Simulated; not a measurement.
# Settings and their price: random fluorite-type alloy of CaF2 and CdF2 (96 atoms)

The cell holds 96 atoms: 24 Cd, 64 F and 8 Ca. Cell: a = 10.816 Å, b = 10.816 Å, c = 10.816 Å, α = 90.0°, β = 90.0°, γ = 90.0°. It derives from CaF2 (fluorite-type) and CdF2, repeated 2×2×2. Fluorite-type CaF2, 2 x 2 x 2 conventional cells, 24 of 32 Ca sites given to Cd at random (x = 0.750), lattice by Vegard's rule (a = 5.408 Å); every coordinate displaced by a Gaussian of 0.09 Å.

Geometry: as in the input.

Reference run: Kohn-Sham DFT, PBE, PAW (set soft_2), plane waves, cutoff 420 eV, Γ point, fermi-dirac smearing of 0.05 eV.

| Item | Value |
| --- | --- |
| r.m.s. force component | 0.8569 eV/Å |
| pressure | 7.813 GPa |
| gap (highest filled to lowest empty level) | 2.733 eV |
| SCF cycles | 9 |
| time | 36 s on 4 threads of Arm Neoverse V2, shared host |

Q: Estimate how much each variant changes the results, and its time and memory.
- cutoff 600 eV
- r2SCAN+rVV10 (500 eV)
- functional RPBE
- accuracy high
- spin polarised
- cutoff 350 eV

Differences are against the plane-wave reference (Kohn-Sham DFT, PBE, PAW (set soft_2), plane waves), whose r.m.s. force component is 0.857 eV/Å. Energies are set beside the reference only for runs with its functional, potentials and electron count. The program adds a Pulay correction for the finite basis to its stress, so pressure follows the cutoff otherwise than in a code without one. Times are for 4 threads of Arm Neoverse V2, shared host. The reference's time includes ELF and grids, which some other runs skip.

| run | Δ force, r.m.s. (meV/Å) | share of r.m.s. force (%) | Δ energy (meV/atom) | Δ pressure (GPa) | Δ gap (eV) | cycles | time | host memory (GiB) |
| --- | --- | --- | --- | --- | --- | --- | --- | --- |
| reference | - | - | - | - | - | 9 | 36 s | 2.1 |
| cutoff 600 eV | 0.602 | 0.0702 | -4.23 | -0.0056 | 7.0e-4 | 9 | 52 s | 3.4 |
| r2SCAN+rVV10 (500 eV) | 44.4 | 5.19 | - | -6.11 | 0.544 | 9 | 2.2 min | 5.0 |
| functional RPBE | 32.8 | 3.83 | - | 4.62 | 0.183 | 10 | 34 s | 2.1 |
| accuracy high | 0.008 | 0.001 | 0 | 0 | 0 | 11 | 37 s | 2.3 |
| spin polarised § | 0.011 | 0.0012 | 0 | 0 | 0 | 15 | 56 s | 3.4 |
| cutoff 350 eV | 7.31 | 0.853 | 74.2 | -0.037 | 0 | 9 | 27 s | 1.8 |

§ No starting moments were typed, so this run doesn't test for magnetism.

Among the changes of functional, dispersion, potentials or spin set against this reference that can be judged, r2SCAN+rVV10 (500 eV) moves the forces most, by 44 meV/Å r.m.s. (5.2 %). Left aside here: spin polarised (0.011 meV/Å). Among numerical settings the force difference runs from 0.008 meV/Å (accuracy high) to 7.3 meV/Å (cutoff 350 eV). 

[Hosts, paths, dates, database ids (printed as entryN), source tags and the programs' standing remarks are cut or masked in the printed files.]
